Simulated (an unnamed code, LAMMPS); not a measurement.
# Gaps and forces of liquid Al2O3 at 2363 K (220 atoms) up the ladder of functionals, part 4 of 4

What does exact exchange change in liquid Al2O3 at 2363 K (220 atoms)?

unnamed code; Kohn-Sham DFT, PBE, PAW (set soft_2), plane waves.

The cell: 88 Al and 132 O. The network of bonds at the start is that of the classical potential that made the cell. Only the Γ point is sampled, in a cell whose shortest periodic width is 14 Å.

So far. Step 9 (Functional PBEsol): Forces differ from the reference by 50 meV/Å r.m.s., 2.1 % of their size; the pressure by -3.5 GPa and the gap by -0.045 eV. Step 10 (Functional B3LYP): Forces differ from the reference by 197 meV/Å r.m.s., 8.2 % of their size; the pressure by -3.3 GPa and the gap by +1.7 eV. It took 69 s and 20 cycles; the reference's time can't be set against it, since the two runs asked for unlike analyses.

### Step 11. Functional PBE0, support functions

PBE0 mixes in a quarter of exact exchange at all ranges. Besides, the program derives a nominal cutoff of 464 eV for this run, against the reference's 420 and the basis becomes support functions.

This step: Kohn-Sham DFT, PBE0, PAW (set soft_2), localised support functions (medium) (unnamed code).

Input file input.yaml:

```yaml
crystal:
  lattice:
    - [13.6438, 0.0, 0.0]
    - [0.0, 13.6438, 0.0]
    - [0.0, 0.0, 13.6438]
  atoms:
    [... the 220 atom lines of step 3 ...]
kpoints:
  mp_grid: { grid: [1, 1, 1] }
hamiltonian:
  xc: pbe0
scf:
  occupations: { method: fermi_dirac, width: 0.204 }
  eigensolver: { kind: { support_functions: { accuracy: medium } } }
  max_iter: 150
output:
  forces: true
  stress: true
  populations: true
  dos:
    method: { smearing: { sigma: 0.08 } }
    de: 0.1
    projected: { site_lists: { Al: [Al], O: [O] } }
```

On the command line:

```bash
$ dft run input.yaml --threads 10 --pin off --max-ram 102400MiB --backend cuda --events-out ev --progress --plain --runs-dir out
```

Numbers of over 12 decimals in the logs are rounded to 6 here.

The log of the run:

```text
[...]
GPU FFT provider: cuFFT
GPU libraries: cuBLAS 13.8.2, cuFFT 12.4.0, cuSOLVER 12.3.4
Crystal: 220 atoms, lattice volume = 2539.838 Å³
Basis set: ecut = 464 eV, 57747 PW (Γ), exchange–correlation on 240×240×240 points (8 copies of the dense FFT grid, shifted against one another)
Bands: 670, of which v1, the nominal top of the filled ones, is band 528 counted from 1 (527 counted from 0)
Symmetry: 1 space group operations
k-points: 1
[...]
GPU buffer pool allocated for 1728000 grid points (all kernels)
[...]
Frozen-core exchange: fock
SCF iter   1: F=—  HF=-122468.751500 eV  |F-HF|=—  |Δ(HF+E_count)|=         —  Δρ=1.53e-1  dr2=5.98e2  ethr=1.00e-1
[...]
SCF iter  14: F=—  HF=-122445.064998 eV  |F-HF|=—  |Δ(HF+E_count)|=   2.32e-5  Δρ=2.72e-6  dr2=3.47e-7  ethr=1.71e-10  κ⁻¹=1.7e-7(r=8)
SCF iter  15: F=-122445.064997 eV  HF=-122445.064997 eV  |F-HF|=2.77e-8  |Δ(HF+E_count)|=   3.79e-7  Δρ=1.40e-6  dr2=9.34e-8  ethr=3.29e-11
[...]
SCF 1 converged in 15 iterations: F = -122445.092097 eV  dr2 = 9.34e-8
[...]
SCF converged after 15 iterations
[...]
Free energy (F): -122445.092097 eV
Frozen-core exchange: fock
[...]
Internal energy: -122445.089585 eV  (E = F + TS)
E sigma→0 (E₀):  -122445.090841 eV
Entropy (-TS):   -0.002512 eV (-0.011 meV/atom)
Fermi energy:    6.180635 eV
[...]
Σ components = -122445.092097   (vs F -122445.092097, Δ=0.00e0)
--- Forces (eV/Å), atoms counted from 1 ---
  atom   1  Al    -4.14924160    -2.01873023    -0.92599870
  atom   2  Al     0.86089869     1.59076621    -1.17532058
  atom   3  Al     0.44932251    -1.70519522     2.82111543
  atom   4  Al    -1.54242929     0.17326558     3.46341252
[...]
atom 220  O      1.28968901     0.36968587    -0.54273316
  max |Σ_I F_I| component: 3.39e-3 eV/Å
--- Stress (GPa, compression-positive) ---
        1.243956      -0.930302       0.210201
       -0.930314       4.048735      -0.264028
        0.210204      -0.264037       2.497890
  P = ⅓ Tr σ = 2.5969 GPa (25.969 kbar)
--- Band table (eV) ---
[...]
--- Löwdin populations: 220 sites ---
  site symbol       q [e]
     0     Al      1.5682
     1     Al      1.6068
     2     Al      1.6561
[...]
219      O      6.8146
  spilling = 0.009379 (of n_electrons = 1056.000000)
```

Run time: 1.8 min. Hardware: 1 × NVIDIA H100 80GB HBM3 with 10 threads of AMD EPYC 7R13 (Zen 3), shared host; peak memory 4 GiB; 11 min of CPU time.

That memory is the host's; the program planned up to 39 GiB on the GPU.

Keys that differ from the reference: hamiltonian.xc = "pbe0", support_functions.accuracy = "medium" and scf.max_iter = 150.

Forces differ from the reference by 169 meV/Å r.m.s., 7.0 % of their size; the pressure by -5.7 GPa and the gap by +2.1 eV. It took 1.8 min and 15 cycles; the reference's time can't be set against it, since the two runs asked for unlike analyses. The two runs also began from different starting densities, which bears on cycles and time. Against plane waves with the same functional the forces differ by 0.98 meV/Å r.m.s.

### Step 12. All settings compared

Differences are against the plane-wave reference (Kohn-Sham DFT, PBE, PAW (set soft_2), plane waves), whose r.m.s. force component is 2.41 eV/Å. Times are for 1 × NVIDIA H100 80GB HBM3 with 10 threads of AMD EPYC 7R13 (Zen 3), shared host. The reference's time includes grids, which some other runs skip.

| run | Δ force, r.m.s. (meV/Å) | share of r.m.s. force (%) | Δ pressure (GPa) | Δ gap (eV) | cycles | time | host memory (GiB) | planned on the GPU (GiB) |
| --- | --- | --- | --- | --- | --- | --- | --- | --- |
| reference | - | - | - | - | 11 | 5.2 s | 1.4 | 7.4 |
| functional HSE06 | 166 | 6.87 | -5.58 | 1.34 | 28 | 73 s | 11 | 9.6 |
| functional r2SCAN (500 eV) | 126 | 5.24 | -5.06 | 0.450 | 11 | 5.2 s | 1.6 | 9 |
| functional LDA | 169 | 7.02 | -8.34 | -0.0658 | 12 | 3.9 s | 1.4 | 7.5 |
| functional HSE06, support functions | 166 | 6.89 | -5.59 | 1.34 | 13 | 21 s | 3.5 | 16 |
| functional PBE0 | 168 | 6.98 | -5.67 | 2.08 | 30 | 76 s | 11 | 9.6 |
| functional PBEsol | 50.4 | 2.09 | -3.53 | -0.0449 | 12 | 3.5 s | 1.4 | 7.4 |
| functional B3LYP | 197 | 8.16 | -3.25 | 1.73 | 20 | 69 s | 11 | 9.6 |
| functional PBE0, support functions | 169 | 6.99 | -5.67 | 2.08 | 15 | 1.8 min | 4.0 | 39 |

### Step 13. What the reference run shows

With the settings judged, the reference run is read for its physics.

Neighbours are counted within 2.49 Å (O-Al).

Length of the force by element and coordination:

| element | coordination | atoms | mean length of the force (eV/Å) | spread | least | most |
| --- | --- | --- | --- | --- | --- | --- |
| Al | all | 88 | 4.31 | 2.25 | 0.562 | 12.9 |
| Al | 3 | 2 | 2.99 | 1.32 | 1.66 | 4.31 |
| Al | 4 | 38 | 4.64 | 2.31 | 0.562 | 12.9 |
| Al | 5 | 43 | 4.04 | 2.24 | 0.787 | 10.7 |
| Al | 6 | 5 | 4.70 | 1.59 | 2.25 | 7.04 |
| O | all | 132 | 3.14 | 1.85 | 0.299 | 9.85 |
| O | 2 | 22 | 3.11 | 1.57 | 0.528 | 6.86 |
| O | 3 | 81 | 3.33 | 1.82 | 0.299 | 8.96 |
| O | 4 | 29 | 2.65 | 2.04 | 0.487 | 9.85 |

Löwdin charges by element and coordination (they lack the spilled electrons, 0.043 e an atom on average):

| element | coordination | atoms | mean charge (e) | spread | least | most |
| --- | --- | --- | --- | --- | --- | --- |
| Al | all | 88 | 1.35 | 0.0403 | 1.25 | 1.46 |
| Al | 3 | 2 | 1.41 | 0.008 | 1.40 | 1.42 |
| Al | 4 | 38 | 1.36 | 0.0426 | 1.30 | 1.46 |
| Al | 5 | 43 | 1.33 | 0.0321 | 1.25 | 1.39 |
| Al | 6 | 5 | 1.32 | 0.0157 | 1.29 | 1.34 |
| O | all | 132 | -0.828 | 0.0325 | -0.900 | -0.762 |
| O | 2 | 22 | -0.849 | 0.0296 | -0.900 | -0.791 |
| O | 3 | 81 | -0.832 | 0.0287 | -0.888 | -0.770 |
| O | 4 | 29 | -0.798 | 0.0243 | -0.878 | -0.762 |

States in the cell by windows of 1 eV, zero at the Fermi level; the larger projections on atomic orbitals stand beside the total:

| from (eV) | to (eV) | total | O p | Al p | Al s |
| --- | --- | --- | --- | --- | --- |
| -10 | -9 | 20.4 | 15.3 | 1.6 | 2.9 |
| -9 | -8 | 46.6 | 35.3 | 4.0 | 6.0 |
| -8 | -7 | 79.4 | 61.3 | 8.9 | 6.8 |
| -7 | -6 | 103.8 | 83.0 | 12.3 | 5.3 |
| -6 | -5 | 123.1 | 103.4 | 12.9 | 3.2 |
| -5 | -4 | 133.0 | 118.0 | 9.6 | 1.9 |
| -4 | -3 | 130.0 | 119.5 | 6.1 | 1.1 |
| -3 | -2 | 111.1 | 104.4 | 3.6 | 0.6 |
| -2 | -1 | 39.7 | 37.6 | 1.1 | 0.2 |
| -1 | 0 | 4.9 | 4.7 | 0.1 | 0.0 |
| 0 | 1 | 2.0 | 0.2 | 0.3 | 1.1 |
| 1 | 2 | 8.0 | 1.8 | 2.7 | 2.0 |
| 2 | 3 | 18.3 | 3.5 | 6.3 | 5.1 |
| 3 | 4 | 33.2 | 6.1 | 13.2 | 8.2 |
| 4 | 5 | 55.2 | 8.9 | 24.4 | 12.8 |

The curve was stored every 0.10 eV, coarse against its broadening of 0.08 eV, so these counts are rough.

Between -23 and -10 eV lie 264 more states.

The levels nearest the highest filled one (over half full), pooled over k-points and spins:

| level less the highest filled one (eV) | occupation |
| --- | --- |
| -0.552 | 2.00 |
| -0.424 | 1.99 |
| -0.282 | 1.99 |
| -0.260 | 1.99 |
| -0.166 | 1.98 |
| 0 | 1.96 |
| 1.36 | 0.106 |
| 2.15 | 0.002 |
| 2.38 | 0.001 |
| 2.39 | 0.001 |
| 2.65 | 0 |
| 2.88 | 0 |

Electrostatic potential energy in the ab plane at fractional z = 0.129, with atoms of Al and O within 0.2 Å of it. With pseudopotentials it is smooth inside the atoms' cores, unlike the true potential.

Ten even steps from '0' (-35 eV) to '9' (11 eV), each cell a mean:
```
101555576225657755777555689999999999996
766578658889865557888765336999999988999
998656568999984248999895002888899988899
999863589999971007989999655555789830179
999951489888996467667899975675589820069
987777887555689875556899975555788876789
755656775565577566667899998775457655578
757865776554661005889999999970005655567
865554115878884226889999999885248866788
988784004999998655568999997655688999999
999988778999998557657988987555579999999
999877678999998655558999998666789999999
999876668899999876678999999888999999999
999987568899999988767899999999999999999
999987558888986688767842489888899999999
358877889888830049888810069887458999996
136555789999962279999986788883004877784
888666889999998899999999988897558876789
999878888899999999999999998999999988899
897315865678977999999999962379888952489
677536655458844899999999940057666752487
556888755578988999999999987775675588886
557899887558987788557888899975565689987
113888894002755556215656789988777899997
```
Columns run along a (13.6 Å; values clipped at the 3rd and 97th percentile), rows up along b (13.6 Å). Atoms in or near the plane, at fractional coordinates: Al at (0.12, 0.92), Al at (0.79, 0.08), Al at (0.37, 0.97), Al at (0.44, 0.54), Al at (0.07, 0.68), O at (0.77, 0.67), O at (0.59, 0.35), O at (0.90, 0.82), O at (0.25, 0.00), O at (0.39, 0.66), O at (0.37, 0.33), O at (0.39, 0.85), O at (0.02, 0.98), O at (0.17, 0.61).

Valence density in the ab plane at fractional z = 0.129, with atoms of Al and O within 0.2 Å of it. It is the smooth field of the valence electrons, not physical close to the nuclei.

Ten steps, logarithmic in the rise over the least value, from '0' (0.0 e/Å³) to '9' (7.0 e/Å³), each cell a mean:
```
898531246886421124554323443111223221136
565311133443233443222235786321112222223
122233322111247874211236998531111244432
112467642111358985311124665421112479863
112468753111246764322222232111222589863
112355532211223333223333221123332345532
321223332111245664323443211246775322333
431123444212358986322332111358996422455
432247886421247875311121111246875323455
221247997420123443222333221223432111233
000124554210011211123455322222321000000
000012221100112221123343222244431000000
000123332100112222222221111234431000000
111135664211122222222334321122211000000
432235664312356653223578753223332100123
875334443212479974213589863235775311246
875322211112368853111356543347997422357
554322111111234431111122222235775322234
223554321111222211111111234332222244432
235787431123455421112112368853212468753
235776421123577531111112479864223578753
223333222333455422332211346543111344432
554321135665322235675321112222122222123
897532247997531236786421111111233321135
```
Columns run along a (13.6 Å), rows up along b (13.6 Å). Atoms in or near the plane, at fractional coordinates: Al at (0.12, 0.92), Al at (0.79, 0.08), Al at (0.37, 0.97), Al at (0.44, 0.54), Al at (0.07, 0.68), O at (0.77, 0.67), O at (0.59, 0.35), O at (0.90, 0.82), O at (0.25, 0.00), O at (0.39, 0.66), O at (0.37, 0.33), O at (0.39, 0.85), O at (0.02, 0.98), O at (0.17, 0.61).

Mean Löwdin charges: Al +1.35, O -0.83 e (they miss 0.89 % of the electrons, so they add up to more than the cell's charge). The largest share in the top eV of filled states is O p (96 % of the projected weight), and in the lowest eV of empty states Al s (37 % of the projected weight).

### Step 14. Distances and neighbours

These statistics describe the geometry on which the runs were made.

Density 2.93 g/cm³, 11.54 Å³ an atom.

g(r), total and by pair (bins of 0.2 Å):

| r (Å) | total | O-O | O-Al | Al-Al |
| --- | --- | --- | --- | --- |
| 1.40 | 0.02 | 0.00 | 0.04 | 0.00 |
| 1.60 | 1.33 | 0.00 | 2.75 | 0.00 |
| 1.80 | 1.97 | 0.00 | 4.11 | 0.00 |
| 2.00 | 0.92 | 0.00 | 1.92 | 0.00 |
| 2.20 | 0.44 | 0.07 | 0.86 | 0.00 |
| 2.40 | 0.58 | 0.86 | 0.50 | 0.22 |
| 2.60 | 1.02 | 1.98 | 0.32 | 0.99 |
| 2.80 | 1.34 | 2.79 | 0.31 | 1.17 |
| 3.00 | 1.25 | 1.69 | 0.55 | 2.33 |
| 3.20 | 0.98 | 1.18 | 0.60 | 1.66 |
| 3.40 | 0.96 | 0.73 | 0.82 | 1.88 |
| 3.60 | 0.98 | 0.83 | 1.06 | 1.06 |
| 3.80 | 0.89 | 0.52 | 1.18 | 0.86 |
| 4.00 | 0.94 | 0.60 | 1.34 | 0.54 |
| 4.20 | 1.01 | 0.57 | 1.46 | 0.68 |
| 4.40 | 1.17 | 0.87 | 1.58 | 0.58 |
| 4.60 | 0.89 | 0.95 | 0.90 | 0.74 |
| 4.80 | 0.97 | 1.12 | 0.87 | 0.93 |
| 5.00 | 1.04 | 1.26 | 0.89 | 1.03 |
| 5.20 | 1.03 | 1.38 | 0.73 | 1.16 |
| 5.40 | 1.01 | 1.27 | 0.77 | 1.15 |
| 5.60 | 1.04 | 1.13 | 0.91 | 1.25 |
| 5.80 | 0.95 | 0.91 | 0.89 | 1.27 |
| 6.00 | 0.96 | 0.91 | 1.00 | 0.99 |
| 6.20 | 0.96 | 0.81 | 1.03 | 1.08 |
| 6.40 | 0.95 | 0.77 | 1.16 | 0.74 |
| 6.60 | 0.98 | 0.84 | 1.14 | 0.84 |

Bonds by pair of elements; cutoffs follow the first minimum of g(r), held within bounds set by covalent radii, and pairs that aren't listed don't count as bonded:

| pair A-B | cutoff (Å) | bonds | mean length (Å) | spread (Å) | shortest (Å) | B about A | A about B |
| --- | --- | --- | --- | --- | --- | --- | --- |
| O-Al | 2.49 | 403 | 1.90 | 0.23 | 1.50 | 3.05 | 4.58 |

How many atoms have how many bonded neighbours:

| element | mean | 2 | 3 | 4 | 5 | 6 |
| --- | --- | --- | --- | --- | --- | --- |
| Al | 4.58 | 0 | 2 | 38 | 43 | 5 |
| O | 3.05 | 22 | 81 | 29 | 0 | 0 |

Oxygen atoms by the number of network formers (Si, P, Ge, B, Al, As, Ga) bound to them:

| network formers bound to O | O atoms | per cent |
| --- | --- | --- |
| 0 | 0 | 0 |
| 1 | 0 | 0 |
| 2 | 22 | 16.7 |
| 3 | 81 | 61.4 |
| 4 | 29 | 22 |

Network units: each former by its oxygen neighbours and how many of them bridge to another former:

| former | O neighbours | bridging O | atoms |
| --- | --- | --- | --- |
| Al | 3 | 3 | 2 |
| Al | 4 | 4 | 38 |
| Al | 5 | 5 | 43 |
| Al | 6 | 6 | 5 |

Rings of the network by King's shortest-path rule, up to 12 atoms, one path for each pair of neighbours; H, halogens, alkali and alkaline-earth atoms are left out, and the last column divides by all other atoms, bonded or not:

| ring size (atoms) | rings | per network atom |
| --- | --- | --- |
| 4 | 85 | 0.386 |
| 6 | 162 | 0.736 |
| 8 | 199 | 0.905 |
| 10 | 46 | 0.209 |
| 12 | 2 | 0.009 |

First main peaks of g(r), for some of the pairs, lie near 2.8 Å (O-O), 1.7 Å (O-Al) and 3.1 Å (Al-Al). With the cutoffs above, 49 % of Al atoms have 5 and 61 % of O atoms have 3 bonded neighbours. 17 % of the oxygens bridge two formers (Al) and 0 % are non-bridging; 61 % join three; 22 % join four. The commonest Al unit has 5 oxygens, 5 of them shared with other formers (43 of 88 atoms). Rings of 8 atoms are the most common (40 % of those counted); sizes run from 4 to 12, where the search stops.

The surroundings of Al70, which bears the longest force, nearest first, numbered as they follow in the input and with coordinates relative to it.

| atom | x | y | z | distance (Å) | bonds | Löwdin charge (e) | Fx | Fy | Fz (eV/Å) |
| --- | --- | --- | --- | --- | --- | --- | --- | --- | --- |
| Al70 | 0.00 | 0.00 | 0.00 | 0.00 | 4 | 1.39 | -0.13 | -11.57 | -5.72 |
| O204 | -0.11 | 1.46 | 0.32 | 1.50 | 4 | -0.88 | -1.77 | 5.58 | -1.74 |
| O90 | 1.04 | -0.54 | 1.09 | 1.60 | 2 | -0.88 | 1.90 | -2.11 | 2.75 |
| O216 | 1.71 | 0.13 | -1.23 | 2.11 | 4 | -0.77 | -0.76 | 0.88 | -0.66 |
| O213 | -1.00 | -1.56 | -1.03 | 2.12 | 3 | -0.80 | 4.22 | 0.44 | 0.98 |
| Al2 | 1.59 | 1.93 | -0.37 | 2.53 | 5 | 1.33 | 0.83 | 1.57 | -0.90 |
| Al67 | -2.47 | 1.39 | -0.28 | 2.85 | 5 | 1.35 | -0.41 | 6.80 | -0.08 |
| O124 | -0.58 | 0.72 | -2.77 | 2.92 | 2 | -0.87 | 1.01 | -0.37 | 2.88 |
| O109 | -2.78 | 0.01 | -0.93 | 2.93 | 3 | -0.84 | -0.73 | -4.87 | -2.15 |
| Al12 | -0.19 | 2.52 | 1.55 | 2.96 | 6 | 1.34 | -2.70 | 1.00 | 6.43 |

The column of bonds counts only the pairs O-Al within 2.49 Å; other neighbours, such as metal atoms beside each other in a compound, aren't counted, and periodic images can show an atom twice.

### Step 15. Outcome

```json
{
  "free energy per atom": "-556.3555 eV/atom",
  "pressure": "8.269 GPa",
  "r.m.s. force component": "2.413 eV/Å",
  "gap (highest filled to lowest empty level)": "1.359 eV",
  "wall time of the 9 DFT runs": "6.1 min"
}
```

What this shows: In order of size, the gap is 1.29 eV (LDA), 1.31 eV (PBEsol), 1.36 eV (PBE), 1.81 eV (r2SCAN), 2.70 eV (HSE06), 3.09 eV (B3LYP) and 3.44 eV (PBE0). Among the changes of functional, dispersion, potentials or spin set against this reference that can be judged, functional B3LYP moves the forces most, by 197 meV/Å r.m.s. (8.2 %). Left aside here: functional HSE06, support functions (166 meV/Å) and functional PBE0, support functions (169 meV/Å). The gap changes by +1.34 eV with HSE06.

The highest filled and lowest empty levels lie 1.36 eV apart (at Γ alone), but 2 levels are partly filled, by over 2 %, under the smearing. With the cutoffs above, 49 % of Al atoms have 5 and 61 % of O atoms have 3 bonded neighbours. 17 % of the oxygens bridge two formers (Al) and 0 % are non-bridging; 61 % join three; 22 % join four.

**Limits.** The force components of 2.4 eV/Å r.m.s. hold both thermal displacement and the mismatch between the potential that made the cell and DFT. The pressure of 8.3 GPa is that of one thermal frame, in which the classical model's bond lengths enter as well as the volume, without the kinetic term.

[Logs are printed without paths, hosts, clocks, repeated set-up lines and the standing remarks that a program may print on its own settings, such as how far it seeks lower states.]

[Hosts, paths, dates, database ids (printed as entryN), source tags and the programs' standing remarks are cut or masked in the printed files.]
